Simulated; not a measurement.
## 1T-ZrSSe bilayer (like faces together) in a perpendicular field

Wanted: the out-of-plane response of the 1T-ZrSSe bilayer (like faces together). A positive field points along +c.

Calculated with an electronic-structure code; plane-wave DFT, PBE-D3(BJ), built-in PAW, in the first sound run; inputs show where later runs differ.

### Step 1. The structure

The cell holds 6 atoms: 2 Se, 2 Zr and 2 S. Its edges and angles: a = 3.740 Å, b = 3.740 Å, c = 50.205 Å, α = 90.0°, β = 90.0°, γ = 120.0°. Regions: layer 1: 1T-ZrSSe, 3 atoms (1 Se, 1 Zr and 1 S); layer 2: 1T-ZrSSe, 3 atoms (1 Se, 1 Zr and 1 S). Vacuum lies along c.

### Step 2. Relaxing the slab

The starting cell is a guess, so the in-plane lattice and the atoms are relaxed first, with the slab cut off from its images along the normal.

input.yaml

```yaml
crystal:
  lattice:
    - [3.74, 0.0, 0.0]
    - [-1.87, 3.2389350102, 0.0]
    - [0.0, 0.0, 50.2045155578]
  atoms:
    - { symbol: Se, position: [0.6666666667, 0.3333333333, 0.4043460986] }
    - { symbol: Zr, position: [0.0, 0.0, 0.4396951246] }
    - { symbol: S, position: [0.3333333333, 0.6666666667, 0.4701222095] }
    - { symbol: Se, position: [0.0, 0.0, 0.5956539014] }
    - { symbol: Zr, position: [0.3333333333, 0.6666666667, 0.5603048754] }
    - { symbol: S, position: [0.6666666667, 0.3333333333, 0.5298777905] }
  periodic: [true, true, false]
kpoints:
  mp_grid: { grid: [12, 12, 1] }
hamiltonian:
  xc: pbe
  dispersion: d3bj
scf:
  occupations: { method: fermi_dirac, width: 0.05 }
  convergence: { dr2_threshold: 1.0e-09 }
relax:
  f_tol: 0.004
  max_steps: 90
  cell: {}
output:
  write_potential: true
  write_density: true
  volumetric_format: npy
```

The run is started by

```sh
$ dft run input.yaml --threads 4 --pin off --max-ram 6144MiB --backend cpu --events-out ev --progress --plain --runs-dir out
```

Numbers of over 12 decimals in the logs are rounded to 6 here.

Log:

```text
Warning: relax.cell: scf.convergence.dr2_threshold = 1e-9 eV is looser than the 1.56112982228e-10 eV advised for a relaxation that steers and ends on the stress (1e-10 eV for each atom of the cell: 6, times the square of relax.cell.stress_2d_tol = 0.05 N/m over 19.6 Å (the atoms' height at the walk's start and 5 Å past either face), 2.550e-2 GPa, over a crystal's default 0.05). What an SCF threshold leaves in a stress goes as its square root, and in the free energy as the threshold itself, and one threshold admits the most on a small cell: [figures from the program's tests cut] Set scf.convergence.dr2_threshold to 1.56112982228e-10 eV or tighter. [rest of the remark cut]
Engine: dft, x86_64-unknown-linux-gnu
Pseudopotentials: kind: paw
Pseudopotential: Se, paw, valence charge 16, recommended cutoff 420 eV (normal), Se.paw
Pseudopotential: Zr, paw, valence charge 12, recommended cutoff 420 eV (normal), Zr.paw
Pseudopotential: S, paw, valence charge 6, recommended cutoff 420 eV (normal), S.paw
Functional definition: PBE
  parameter kappa = 0.804
  parameter beta = 0.066725
  exchange = pbe_x(kappa = kappa, mu = beta*pi^2/3)
  correlation = pbe_c(beta = beta)
Crystal: 6 atoms, lattice volume = 608.158 Å³
Basis set: ecut = 420 eV, 11939 PW (Γ), exchange–correlation on 50×50×720 points (8 copies of the dense FFT grid, shifted against one another)
Bands: 41, of which v1, the nominal top of the filled ones, is band 34 counted from 1 (33 counted from 0)
Symmetry: 6 space group operations
Space group: P3m1 (ITA 156), of the structure as read, at distance tolerance 8.5e-5 Å
k-points: 19 of 144 (time reversal used)
Non-local potential: Se, projectors of the file, l = 0: 2, l = 1: 2, l = 2: 3, l = 3: 1
Non-local potential: Zr, projectors of the file, l = 0: 3, l = 1: 2, l = 2: 2, l = 3: 2
Non-local potential: S, projectors of the file, l = 0: 2, l = 1: 2, l = 2: 2
PAW form: soft (Blöchl's): semilocal exchange-correlation on the pseudo side does not see the compensation charge
PAW one-centre angular grid: Se, 590 points (default); XC on 64 Gauss nodes
PAW one-centre angular grid: Zr, 590 points (default); XC on 64 Gauss nodes
PAW one-centre angular grid: S, 110 points (default); XC on 64 Gauss nodes
Initial density: superposition of atomic densities (neutral atoms: chi_scale 0, normalization atom), corrected by the library's trained network
Initial wavefunctions: pseudopotential atomic-orbital guess
Functional: x = pbe(κ = 0.804, μ = 0.219515), c = pbe(β = 0.066725)
SCF iter   1: F=—  HF=-21120.089310 eV  |F-HF|=—  |Δ(HF+E_count)|=         —  Δρ=1.13e-3  dr2=9.99e-2  ethr=1.77e-3  ⟨swp⟩=11.8  Hψ=4153  notcnv=0  defer=4
preconditioner: auto → LDOS  [insulator: Δε(μ)=0.353 eV  Ē_g=6.973 eV  σ=0.050 eV  W_gap=0.93  n_scr=30 (ndim 8)  ℏωp=8.5 eV  f_vac=0.735  D(μ)=0.07/eV (n_scr^D=2)  ε∞_Penn≈2.5  β→1.0]
SCF iter   2: F=—  HF=-21120.198591 eV  |F-HF|=—  |Δ(HF+E_count)|=   1.09e-1  Δρ=4.06e-3  dr2=1.29e0  ethr=1.47e-4  ⟨swp⟩=4.2  Hψ=1826  notcnv=0  defer=16
SCF iter   3: F=—  HF=-21120.082172 eV  |F-HF|=—  |Δ(HF+E_count)|=   1.16e-1  Δρ=6.67e-4  dr2=1.15e-2  ethr=1.47e-4  ⟨swp⟩=3.5  Hψ=1371  notcnv=0  defer=16
SCF iter   4: F=—  HF=-21120.080400 eV  |F-HF|=—  |Δ(HF+E_count)|=   1.77e-3  Δρ=2.14e-4  dr2=1.09e-3  ethr=1.69e-5  ⟨swp⟩=2.9  Hψ=1380  notcnv=0  defer=16
SCF iter   5: F=—  HF=-21120.080454 eV  |F-HF|=—  |Δ(HF+E_count)|=   5.41e-5  Δρ=5.55e-5  dr2=2.71e-5  ethr=1.61e-6  ⟨swp⟩=2.9  Hψ=1163  notcnv=0  defer=16
SCF iter   6: F=—  HF=-21120.080465 eV  |F-HF|=—  |Δ(HF+E_count)|=   1.11e-5  Δρ=2.26e-5  dr2=7.47e-6  ethr=3.99e-8  ⟨swp⟩=3.1  Hψ=1482  notcnv=0  defer=16
SCF iter   7: F=—  HF=-21120.080472 eV  |F-HF|=—  |Δ(HF+E_count)|=   6.59e-6  Δρ=1.50e-5  dr2=1.03e-5  ethr=1.10e-8  ⟨swp⟩=2.9  Hψ=1289  notcnv=0  defer=16
SCF iter   8: F=—  HF=-21120.080469 eV  |F-HF|=—  |Δ(HF+E_count)|=   2.81e-6  Δρ=3.48e-6  dr2=1.99e-7  ethr=1.10e-8  ⟨swp⟩=2.4  Hψ=998  notcnv=0  defer=16
SCF iter   9: F=—  HF=-21120.080521 eV  |F-HF|=—  |Δ(HF+E_count)|=   5.21e-5  Δρ=1.28e-6  dr2=4.09e-8  ethr=2.92e-10  ⟨swp⟩=3.1  Hψ=1465  notcnv=0  defer=16
SCF iter  10: F=—  HF=-21120.080521 eV  |F-HF|=—  |Δ(HF+E_count)|=   2.77e-8  Δρ=5.19e-7  dr2=3.93e-9  ethr=6.02e-11  ⟨swp⟩=2.9  Hψ=1294  notcnv=0  defer=16
SCF iter  11: F=—  HF=-21120.080521 eV  |F-HF|=—  |Δ(HF+E_count)|=  3.64e-11  Δρ=1.73e-7  dr2=2.35e-9  ethr=1.47e-12  ⟨swp⟩=11.3  Hψ=5714  notcnv=0
SCF iter  12: F=—  HF=-21120.080521 eV  |F-HF|=—  |Δ(HF+E_count)|=   2.09e-9  Δρ=1.04e-7  dr2=1.18e-9  ethr=3.46e-12  ⟨swp⟩=2.0  Hψ=889  notcnv=0  defer=16
SCF iter  13: F=-21120.080521 eV  HF=-21120.080521 eV  |F-HF|=6.69e-10  |Δ(HF+E_count)|=  5.35e-10  Δρ=7.23e-8  dr2=2.57e-10  ethr=1.47e-12  ⟨swp⟩=9.2  Hψ=4473  notcnv=0
SCF 1 converged in 13 iterations: F = -21120.080521 eV  dr2 = 2.57e-10
  greatest PAW one-centre occupation: 1.000 electrons in one spin orbital (limit 2), on the Se atom at site 0 (counted from 0), in its partial waves of l = 2
relax step   1: F+E_penalty+E_count = -21120.08052098 eV  Δ(F+E_penalty+E_count) = +0.000e0 eV  max|allowed force component| = 1.390e0 eV/Å  Δτ_max = 0.0000 Å  P = -7.625 N/m  Ω = 608.158 Å³  fix = [c, alpha, beta]  reactions: c -0.000 N/m  (13 SCF iters, accepted)
Crystal: 6 atoms, lattice volume = 598.595 Å³
Basis set: ecut = 420 eV, 11759 PW (Γ), exchange–correlation on 50×50×720 points (8 copies of the dense FFT grid, shifted against one another)
Initial density: handed on by an earlier stage of this run
Initial wavefunctions: those handed on with the density
iter 1 solved again at ethr=8.46e-4 eV; its pass at ethr=3.10e-3 eV (dr2=5.75e-1 eV) is discarded
SCF iter   1: F=—  HF=-21120.553203 eV  |F-HF|=—  |Δ(HF+E_count)|=         —  Δρ=5.18e-3  dr2=6.19e-1  ethr=8.46e-4  ⟨swp⟩=2.1  Hψ=5220  notcnv=0
eigensolver tolerance schedule calibrated: the retry pair's looser diagonalisation under-reported the residual by θ = 0.07 (0.13/decade); ethr = c·dr2/N_el runs at the constant in force after the calibration composes with the one it found (an armed cap, an earlier calibration), c = 6.2e-2
preconditioner: auto → Resta (q_TF=auto, 1.899 Å⁻¹)  ε∞=2.4  [insulator: Δε(μ)=0.682 eV  Ē_g=7.324 eV  σ=0.050 eV  W_gap=1.00  n_scr=30 (ndim 8)  ℏωp=8.6 eV  f_vac=0.743  D(μ)=0.00/eV (n_scr^D=0)  ε∞_Penn≈2.4  vacuum switching on, ρ_ref=3.9e-3 e/Å³]
SCF iter   2: F=—  HF=-21120.453422 eV  |F-HF|=—  |Δ(HF+E_count)|=   9.98e-2  Δρ=3.07e-3  dr2=1.26e-1  ethr=5.65e-4  ⟨swp⟩=4.2  Hψ=1491  notcnv=0
[...]
SCF iter   7: F=—  HF=-21120.527086 eV  |F-HF|=—  |Δ(HF+E_count)|=   2.33e-6  Δρ=4.71e-5  dr2=3.78e-5  ethr=2.41e-7  ⟨swp⟩=2.7  Hψ=1008  notcnv=0  defer=15
SCF iter   8: F=—  HF=-21120.527072 eV  |F-HF|=—  |Δ(HF+E_count)|=   1.37e-5  Δρ=1.60e-5  dr2=3.73e-6  ethr=5.55e-8  ⟨swp⟩=2.9  Hψ=1234  notcnv=0  defer=15
SCF iter   9: F=—  HF=-21120.527122 eV  |F-HF|=—  |Δ(HF+E_count)|=   4.98e-5  Δρ=4.24e-6  dr2=1.89e-7  ethr=5.49e-9  ⟨swp⟩=3.0  Hψ=1385  notcnv=0  defer=15
SCF iter  10: F=—  HF=-21120.527122 eV  |F-HF|=—  |Δ(HF+E_count)|=   7.24e-8  Δρ=1.11e-6  dr2=1.30e-8  ethr=2.78e-10  ⟨swp⟩=3.3  Hψ=1599  notcnv=0  defer=15
SCF iter  11: F=—  HF=-21120.527122 eV  |F-HF|=—  |Δ(HF+E_count)|=   9.10e-9  Δρ=7.25e-7  dr2=1.01e-8  ethr=1.91e-11  ⟨swp⟩=3.0  Hψ=1481  notcnv=0  defer=15
SCF iter  12: F=-21120.527122 eV  HF=-21120.527122 eV  |F-HF|=1.29e-9  |Δ(HF+E_count)|=  5.82e-11  Δρ=2.60e-7  dr2=7.88e-10  ethr=1.47e-12  ⟨swp⟩=9.9  Hψ=6115  notcnv=0
SCF 3 converged in 12 iterations: F = -21120.527122 eV  dr2 = 7.88e-10
relax step   3: F+E_penalty+E_count = -21120.52712234 eV  Δ(F+E_penalty+E_count) = -9.989e-2 eV  max|allowed force component| = 6.974e-2 eV/Å  Δτ_max = 0.1901 Å  P = -0.632 N/m  Ω = 596.292 Å³  energy of the carried Pulay correction = +2.405e-4 eV  fix = [c, alpha, beta]  reactions: c -0.000 N/m  (12 SCF iters, accepted)
[...]
relax step   4: F+E_penalty+E_count = -21120.52325567 eV  Δ(F+E_penalty+E_count) = +3.867e-3 eV  max|allowed force component| = 7.939e-2 eV/Å  Δτ_max = 0.1291 Å  P = +0.130 N/m  Ω = 593.713 Å³  energy of the carried Pulay correction = +2.934e-4 eV  fix = [c, alpha, beta]  (13 SCF iters, rejected (line search))
[...]
relax step   5: F+E_penalty+E_count = -21120.53036329 eV  Δ(F+E_penalty+E_count) = -3.241e-3 eV  max|allowed force component| = 1.661e-2 eV/Å  Δτ_max = 0.0424 Å  P = -0.002 N/m  Ω = 594.256 Å³  energy of the carried Pulay correction = +2.822e-4 eV  fix = [c, alpha, beta]  reactions: c -0.000 N/m  (12 SCF iters, accepted)
[...]
relax step   6: F+E_penalty+E_count = -21120.53048704 eV  Δ(F+E_penalty+E_count) = -1.237e-4 eV  max|allowed force component| = 2.032e-3 eV/Å  Δτ_max = 0.0083 Å  P = +0.002 N/m  Ω = 594.066 Å³  energy of the carried Pulay correction = +2.861e-4 eV  fix = [c, alpha, beta]  reactions: c +0.000 N/m  (10 SCF iters, accepted)
Initial wavefunctions: pseudopotential atomic-orbital guess (no wavefunctions were taken with the density)
iter 1 solved again at ethr=7.53e-8 eV; its pass at ethr=3.10e-3 eV (dr2=5.12e-5 eV) is discarded
SCF iter   1: F=—  HF=-21120.530159 eV  |F-HF|=—  |Δ(HF+E_count)|=         —  Δρ=1.02e-5  dr2=7.79e-8  ethr=7.53e-8  ⟨swp⟩=5.6  Hψ=7891  notcnv=0
preconditioner: auto → Resta (q_TF=auto, 1.901 Å⁻¹)  ε∞=2.4  [insulator: Δε(μ)=0.563 eV  Ē_g=7.387 eV  σ=0.050 eV  W_gap=0.99  n_scr=30 (ndim 8)  ℏωp=8.6 eV  f_vac=0.746  D(μ)=0.01/eV (n_scr^D=0)  ε∞_Penn≈2.4  vacuum switching on, ρ_ref=4.0e-3 e/Å³]
SCF iter   2: F=—  HF=-21120.530157 eV  |F-HF|=—  |Δ(HF+E_count)|=   1.37e-6  Δρ=5.23e-6  dr2=4.01e-8  ethr=1.15e-10  ⟨swp⟩=4.3  Hψ=2208  notcnv=0
SCF iter   3: F=—  HF=-21120.530157 eV  |F-HF|=—  |Δ(HF+E_count)|=   5.27e-8  Δρ=2.38e-6  dr2=7.15e-8  ethr=5.90e-11  ⟨swp⟩=3.4  Hψ=1477  notcnv=0
SCF iter   4: F=—  HF=-21120.530157 eV  |F-HF|=—  |Δ(HF+E_count)|=  6.51e-10  Δρ=9.63e-7  dr2=2.12e-9  ethr=5.90e-11  ⟨swp⟩=2.3  Hψ=1004  notcnv=0
SCF iter   5: F=-21120.530157 eV  HF=-21120.530157 eV  |F-HF|=1.46e-10  |Δ(HF+E_count)|=   2.13e-9  Δρ=2.40e-7  dr2=3.80e-10  ethr=1.47e-12  ⟨swp⟩=16.6  Hψ=6273  notcnv=0
SCF 7 converged in 5 iterations: F = -21120.530157 eV  dr2 = 3.80e-10
relax step   7: F+E_penalty+E_count = -21120.53015736 eV  Δ(F+E_penalty+E_count) = +3.297e-4 eV  max|allowed force component| = 2.040e-3 eV/Å  Δτ_max = 0.0000 Å  P = +0.003 N/m  Ω = 594.066 Å³  fix = [c, alpha, beta]  reactions: c +0.000 N/m  stress off target by 3.46e-3 N/m on what of the cell is left free  SCF on the basis re-selected at this cell (its energy is not comparable with the rows above)  (5 SCF iters)
basis re-selected at this cell: Δ(F+E_penalty+E_count) = +3.297e-4 eV, ΔP = +0.002 N/m vs the last step (what re-selecting the basis moved, of the pressure what is left beyond the Pulay correction that the steps carried, after the strain that the cell walked since its last selection, with what the two solves' SCF thresholds leave and, on support functions, any second-order correction that the steps lacked; it is no m [...]
WARN: The output density's exchange-correlation potential varies sharply where the density is thin. Do not read a vacuum level from v_tot or v_xc, or from such a field of the output density. On a cell that repeats whose density bears no net charge and no dipole along the vacuum's axis use v_es (v_loc + v_h of the components); under efield.dipole_correction with no amplitude use v_es + v_field, which holds any externa [...]
SCF converged after 5 iterations
Free energy (F): -21120.530157 eV
Harris-Foulkes:  -21120.530157 eV  (|F-HF|=1.46e-10)
Internal energy: -21120.529995 eV  (E = F + TS)
E sigma→0 (E₀):  -21120.530076 eV
Entropy (-TS):   -0.000162 eV (-0.027 meV/atom)
Fermi energy:    -5.518885 eV
--- Per-component energies (eV) ---
  E_band       = -2008.245023
  E_kinetic    = 1117.844872
  E_local      = -305288.762909  (includes V_loc(G=0)·N_el)
  E_nonlocal   = -979.300846
  E_hartree    = 151813.795497
  E_xc         = -728.341002
  E_vxc        = -755.962925  (∫ρ·V_xc dr)
  E_paw        = -10929.199904  (= ΣΔE_a)
  E_vpaw       = 270.345344  (= ΣTr[D̂ρ^β])
  E_aug_tail   = -0.001136  (compensation charges beyond the density's cutoff)
  E_ewald      = 143875.316234
  E_disp       = -1.880802  (pairwise vdW)
  E_smearing   = -0.000162  (= −TS)
  E_closure    = -0.000000  (closes the sum)
  Σ components = -21120.530157   (vs F -21120.530157, Δ=0.00e0)
--- Forces (eV/Å), atoms counted from 1 ---
  atom   1  Se     0.00000000     0.00000000    -0.00051764
  atom   2  Zr    -0.00000000    -0.00000000     0.00203967
  atom   3  S      0.00000000    -0.00000000     0.00118934
  atom   4  Se    -0.00000000     0.00000000     0.00043794
  atom   5  Zr     0.00000000    -0.00000000    -0.00156797
  atom   6  S      0.00000000    -0.00000000    -0.00158299
  max |Σ_I F_I| component: 1.65e-6 eV/Å
--- 2D stress c σ (N/m, compression-positive) ---
        0.003462       0.000000       0.000000
       -0.000000       0.003462       0.000000
        0.000000       0.000000       0.000000
  P = ½ c Tr σ = 0.0035 N/m
--- Band table (eV; the first three rows and the last of 19) ---
  k-point 0: bands = [... 30 lower, -5.8425, -5.8425, -5.7718, -5.7718, -4.5715, -4.5715, -4.5515, -4.5515, ... 3 higher]
  k-point 1: bands = [... 30 lower, -6.3259, -6.2700, -6.0855, -6.0083, -4.5074, -4.4663, -4.3018, -4.2663, ... 3 higher]
  k-point 2: bands = [... 30 lower, -6.7535, -6.4722, -6.3976, -6.3637, -4.6124, -4.5634, -3.8197, -3.7829, ... 3 higher]
  k-point 18: bands = [... 30 lower, -7.8703, -7.8485, -7.7946, -7.6191, -3.7935, -3.7845, -3.3227, -3.3210, ... 3 higher]
  the weakly bound empty levels are not read free of the cell's end (no_gap_told)
--- Relaxed structure (6 steps of the walk, 5 accepted, 1 SCFs on fresh bases) ---
  F+E_penalty+E_count = -21120.53015736 eV   max|allowed force component| = 2.040e-3 eV/Å   (the final SCF, on the basis selected at the relaxed cell)
  cell:  # Å, volume = 594.0665 Å³
    - [3.696416, 0.0, 0]
    - [-1.848208, 3.201190, 0]
    - [0, 0, 50.2045155578]
  atoms:
    - { symbol: Se, position: [0.666667, 0.333333, 0.410393] }
    - { symbol: Zr, position: [7.125740147485682e-18, 2.0359257564244765e-18, 0.443244] }
    - { symbol: S, position: [0.333333, 0.666667, 0.471105] }
    - { symbol: Se, position: [-1.2161274594263781e-17, -3.4746498840753626e-18, 0.589597] }
    - { symbol: Zr, position: [0.333333, 0.666667, 0.556747] }
    - { symbol: S, position: [0.666667, 0.333333, 0.528914] }
```

Elapsed: 55 s, on 4 threads of Intel Xeon 6975P-C (Granite Rapids), shared host; peak memory 1.3 GiB; 3.6 min of CPU time.

The steps of the relaxation:

```tsv
step	energy less that of the first step (eV)	largest force component (eV/Å)	volume (Å³)
1	0.0000	1.3899	608.16
2	-0.3467	0.6734	598.60
3	-0.4466	0.0697	596.29
4	-0.4427	0.0794	593.71
5	-0.4498	0.0166	594.26
6	-0.4500	0.0020	594.07
7*	-0.4496	0.0020	594.07
```

Relaxation steps marked * repeat the geometry before them on a plane-wave basis chosen anew for their cell, so energy and pressure can jump there. Relaxation step 4 was tried and not accepted.

The run keeps the 6 symmetry operations that it works with, so distortions that break them were not tested.

```tsv
cell as run	before	after	change
a (Å)	3.740	3.696	-1.2 %
b (Å)	3.740	3.696	-1.2 %
```

The atoms that moved most (Å, along periodic axes as changes of fractional coordinates times the final cell, across vacuum about the mean position):

```tsv
atom	dx	dy	dz	length
Se4	0.000	0.000	-0.304	0.304
Se1	0.000	0.000	0.304	0.304
Zr5	0.000	0.000	-0.179	0.179
Zr2	0.000	0.000	0.178	0.178
S3	0.000	0.000	0.049	0.049
S6	0.000	0.000	-0.048	0.048
```

Final coordinates:

```cif
data_structure
_symmetry_space_group_name_H-M 'P 1'
_symmetry_Int_Tables_number 1
_cell_length_a 3.6964
_cell_length_b 3.6964
_cell_length_c 50.2045
_cell_angle_alpha 90.000
_cell_angle_beta 90.000
_cell_angle_gamma 120.000
_cell_volume 594.07
loop_
_atom_site_label
_atom_site_type_symbol
_atom_site_fract_x
_atom_site_fract_y
_atom_site_fract_z
_atom_site_occupancy
Se1 Se 0.66667 0.33333 0.41039 1
Zr2 Zr 0.00000 0.00000 0.44324 1
S3 S 0.33333 0.66667 0.47111 1
Se4 Se 0.00000 0.00000 0.58960 1
Zr5 Zr 0.33333 0.66667 0.55675 1
S6 S 0.66667 0.33333 0.52891 1
```

Numbers from this step:

- energy at zero smearing: -21120.5301 eV

The lattice constant a goes from 3.740 to 3.696 Å.

(Part 1 of 3 ends here.)

[Logs are printed without paths, hosts, clocks, repeated set-up lines and the standing remarks that a program may print on its own settings, such as how far it seeks lower states.]

[Hosts, paths, dates, database ids (printed as entryN), source tags and the programs' standing remarks are cut or masked in the printed files.]

[Maps of the electrostatic potential energy from the program leave out the sawtooth potential of an applied field or a dipole correction, so their vacuum need not be flat; planar profiles and work functions include it.]
